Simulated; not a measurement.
# Simulated STM of Rh(221), part 4 of 4

Aim: Tersoff-Hamann images and vacuum spectra of Rh(221).

Plane-wave DFT, PBE-D3(BJ), built-in PAW (the session's first sound run).

So far, work function, upper face (eV): step 2 (relaxation, PBE D3(BJ)) 4.87; step 3 (band densities for the images, PBE D3(BJ)) 4.87; step 4 (another functional: hamiltonian.xc = "r2scan") 4.86; step 5 (another functional: hamiltonian.xc = "rpbe") 4.70.

## Step 6: A changed input

This step: plane-wave DFT, PBE-D3(BJ), built-in PAW; Tersoff-Hamann images.

A run with a changed input: it repeats the earlier run that gave the images with kpoints.mp_grid.grid from [22, 8, 1] to [6, 2, 1]; its output block differs too.

input.yaml

```yaml
crystal:
  lattice:
    - [2.68700577, 0.0, 0.0]
    - [0.0, 8.06101731, 0.0]
    - [0.0, 0.0, 25.8666666667]
  atoms:
    - { symbol: Rh, position: [0.5, 0.83333333, 0.3286082474] }
    - { symbol: Rh, position: [0.0, 0.11111111, 0.3530927835] }
    - { symbol: Rh, position: [0.5, 0.38888889, 0.3775773196] }
    - { symbol: Rh, position: [0.0, 0.66666667, 0.4020618557] }
    - { symbol: Rh, position: [0.5, 0.94444444, 0.4265463918] }
    - { symbol: Rh, position: [0.0, 0.2241821258, 0.4500689667] }
    - { symbol: Rh, position: [0.5, 0.5009485992, 0.4752322081] }
    - { symbol: Rh, position: [0.0, 0.7781941823, 0.4994871413] }
    - { symbol: Rh, position: [0.5, 0.0548605485, 0.5230841592] }
    - { symbol: Rh, position: [0.0, 0.3308186838, 0.5474537416] }
    - { symbol: Rh, position: [0.5, 0.6103129271, 0.5717408085] }
    - { symbol: Rh, position: [0.0, 0.891930228, 0.5980527216] }
    - { symbol: Rh, position: [0.5, 0.1682501539, 0.6207403104] }
    - { symbol: Rh, position: [0.0, 0.4429392105, 0.6442097432] }
    - { symbol: Rh, position: [0.5, 0.7165714739, 0.666242477] }
kpoints:
  mp_grid: { grid: [6, 2, 1] }
hamiltonian:
  xc: pbe
  dispersion: d3bj
scf:
  occupations: { method: fermi_dirac, width: 0.05 }
  convergence: { dr2_threshold: 1.0e-09 }
  n_extra_bands: 30
efield:
  axis: 3
  dipole_correction: true
  ramp_position: 0.97
  ramp_width: 0.06
output:
  band_densities: [{ e_range: [-1.0, 0] }, { e_range: [0, 1.0] }]
  write_potential: true
  write_density: true
  volumetric_format: npy
```

Started as:

```sh
> dft run input.yaml --threads 4 --pin off --max-ram 12288MiB --backend cpu --events-out ev --progress --plain --runs-dir out
```

Numbers of over 12 decimals in the logs are rounded to 6 here.

The log of the run:

```text
[...]
Crystal: 15 atoms, lattice volume = 560.272 Å³
Basis set: ecut = 420 eV, 11025 PW (Γ)
Bands: 158, of which v1, the nominal top of the filled ones, is band 128 counted from 1 (127 counted from 0)
Symmetry: 2 space group operations
[...]
k-points: 8 of 12
[...]
SCF iter   1: F=—  HF=-96044.380086 eV  |F-HF|=—  |Δ(HF+E_count)|=         —  Δρ=7.09e-3  dr2=5.58e-1  ethr=1.77e-3  p=-0.004 e·Å  D=-1.26e-3 V/Å  ΔV_dip=0.03 eV  dr2_dipole=3.63e-2  V_vac-E_F(+/−)=4.74/4.71 eV  ⟨swp⟩=8.1  Hψ=5542  notcnv=0  defer=51
[...]
SCF iter  11: F=-96044.373578 eV  HF=-96044.373578 eV  |F-HF|=1.89e-10  |Δ(HF+E_count)|=   4.16e-9  Δρ=2.15e-7  dr2=4.84e-10  ethr=1.00e-12  p=0.000 e·Å  D=4.30e-5 V/Å  ΔV_dip=-0.00 eV  dr2_dipole=2.10e-11  V_vac-E_F(+/−)=4.90/4.91 eV  ⟨swp⟩=15.4  Hψ=4431  notcnv=0
SCF 1 converged in 11 iterations: F = -96044.373578 eV  dr2 = 4.84e-10
[...]
SCF converged after 11 iterations
Free energy (F): -96044.373578 eV
[...]
Internal energy: -96044.162946 eV  (E = F + TS)
E sigma→0 (E₀):  -96044.268262 eV
Entropy (-TS):   -0.210632 eV (-14.042 meV/atom)
Fermi energy:    5.129639 eV
Dipole field:    D = 0.000039 V/Å  (p = 0.000122 e·Å, saw-weighted, corrected)
Work function:   Φ+ = 4.9043 eV   Φ− = 4.9053 eV
[...]
--- Band table (eV; the first three rows and the last of 8) ---
  k-point 0: bands = [... 124 lower, 4.6183, 4.6227, 4.8061, 4.9389, 4.9880, 5.0042, 5.0996, 5.1248, ... 26 higher]
  k-point 1: bands = [... 124 lower, 4.7783, 4.8907, 4.9467, 4.9752, 5.0410, 5.1995, 5.2336, 5.3092, ... 26 higher]
  k-point 2: bands = [... 124 lower, 4.5950, 4.6351, 4.8815, 4.9079, 4.9809, 5.1058, 5.1492, 5.2913, ... 26 higher]
  k-point 7: bands = [... 124 lower, 5.6628, 5.6646, 5.7286, 5.7357, 5.8810, 5.9066, 5.9385, 5.9509, ... 26 higher]
--- Band densities, each state counted as filled ---
  window                                       electrons  max residual (eV)  cut levels
  e_range: [-1, 0]                             24.833333             2.8e-6           0
  e_range: [0, 1]                              23.000000             2.8e-4           0
```

It took 43 s on 4 threads of Arm Neoverse V1, shared host; peak memory 2 GiB.

| quantity | this run | earlier run | difference |
| --- | --- | --- | --- |
| work function, upper face (eV) | 4.904 | 4.873 | 0.031 |
| dipole along the normal (e·Å) | 1.22e-4 | -9.32e-5 | 2.1e-4 |
| decay constant at -1 V (Å⁻¹) | 1.245 | 1.247 | -0.0026 |
| corrugation at -1 V, setpoint from 3.5 Å (Å) | 0.9072 | 0.9559 | -0.049 |
| decay constant at +1 V (Å⁻¹) | 1.106 | 1.114 | -0.0074 |
| corrugation at +1 V, setpoint from 3.5 Å (Å) | 1.097 | 1.068 | 0.030 |

What moves beyond 0.01 in its unit (for the dipole 0.5 % and 5e-5 e·Å, for corrugations under 0.1 Å a tenth of their size): corrugation at -1 V, setpoint from 3.5 Å (-0.0487 Å), dipole along the normal (+0.000215 e·Å), work function, upper face (+0.0311 eV) and corrugation at +1 V, setpoint from 3.5 Å (+0.0296 Å).

The change shows in the results, which are not taken further.

## Step 7: The same run with other settings

This step: plane-wave DFT, PBE-D3(BJ), built-in PAW; Tersoff-Hamann images, but for the change named below.

An input spoilt on purpose, to show how the run answers: it repeats the earlier run that gave the images with hamiltonian.xc from pbe to lda+u, and scf.max_iter set to 75; its output block differs too.

Changes to input.yaml since step 6:

```diff
@@ -22,5 +22,5 @@
 kpoints:
-  mp_grid: { grid: [6, 2, 1] }
+  mp_grid: { grid: [22, 8, 1] }
 hamiltonian:
-  xc: pbe
+  xc: lda+u
   dispersion: d3bj
@@ -30,2 +30,3 @@
   n_extra_bands: 30
+  max_iter: 75
 efield:
```

The log of the run:

```text
Error: YAML parse error: error: line 25 column 7: hamiltonian.xc: unknown variant `lda+u`, expected one of `lda`, `lda-pw`, `pw92`, `pbe`, `pbesol`, `rpbe`, `revpbe`, `blyp`, `pbe0`, `revpbe0`, `b3lyp`, `b3lyp5`, `hse06`, `wpbeh`, `hiss`, `lc_wpbe`, `cam_b3lyp`, `hf`, `r2scan`, `r2scanh`, `r2scan0`, `r2scan50`
  --> <input>:25:7
   |
23 |   mp_grid: { grid: [22, 8, 1] }
24 | hamiltonian:
25 |   xc: lda+u
   |       ^ hamiltonian.xc: unknown variant `lda+u`, expected one of `lda`, `lda-pw`, `pw92`, `pbe`, `pbesol`, `rpbe`, `revpbe`, `blyp`, `pbe0`, `revpbe0`, `b3lyp`, `b3lyp5`, `hse06`, `wpbeh`, `hiss`, `lc_wpbe`, `cam_b3lyp`, `hf`, `r2scan`, `r2scanh`, `r2scan0`, `r2scan50`
26 |   dispersion: d3bj
27 | scf:
   |
```

Run time: 0.02 s. Hardware: 4 threads; peak memory 0.016 GiB.

The input was rejected at the start.

The program's message: “Error: YAML parse error: error: line 25 column 7: hamiltonian.xc: unknown variant `lda+u`, expected one of `lda`, `lda-pw`, `pw92`, `pbe`, `pbesol`, `rpbe`, `revpbe`, `blyp`, `pbe0`, `revpbe0`, `b3lyp …”

The fault put into the input: an unknown functional.

## Step 8: Results

| Quantity | Value |
| --- | --- |
| work function | 4.87 eV |
| filled states, sample bias -0.3 V, setpoint the mean density at 3.5 Å | corrugation 1.0 Å, highest over Rh |
| filled states, sample bias -1 V, setpoint the mean density at 3.5 Å | corrugation 0.96 Å, highest over Rh |
| filled states, sample bias -2 V, setpoint the mean density at 3.5 Å | corrugation 0.89 Å, highest over Rh |
| empty states, sample bias +0.3 V, setpoint the mean density at 3.5 Å | corrugation 1.2 Å, highest over Rh |
| empty states, sample bias +1 V, setpoint the mean density at 3.5 Å | corrugation 1.1 Å, highest over Rh |
| empty states, sample bias +2 V, setpoint the mean density at 3.5 Å | corrugation 1.1 Å, highest over Rh |

What this shows: The bright spots lie over Rh in the filled states and over Rh in the empty states, with corrugations from 0.89 to 1.2 Å. Between 3 and 5 Å the density falls as exp(−2κz) with κ from 1.01 to 1.28 Å⁻¹, so the current drops by a factor of 7.6 to 13 per ångström. On this stepped face the corrugation is mostly the profile of the step. The Tersoff-Hamann model takes an s-wave tip and leaves out forces between tip and sample. The in-plane cell was held at the value typed in, not relaxed. Spin-orbit coupling is left out, which matters for the bands of elements this heavy.

[Logs are printed without paths, hosts, clocks, repeated set-up lines and the standing remarks that a program may print on its own settings, such as how far it seeks lower states.]

[Hosts, paths, dates, database ids (printed as entryN), source tags and the programs' standing remarks are cut or masked in the printed files.]
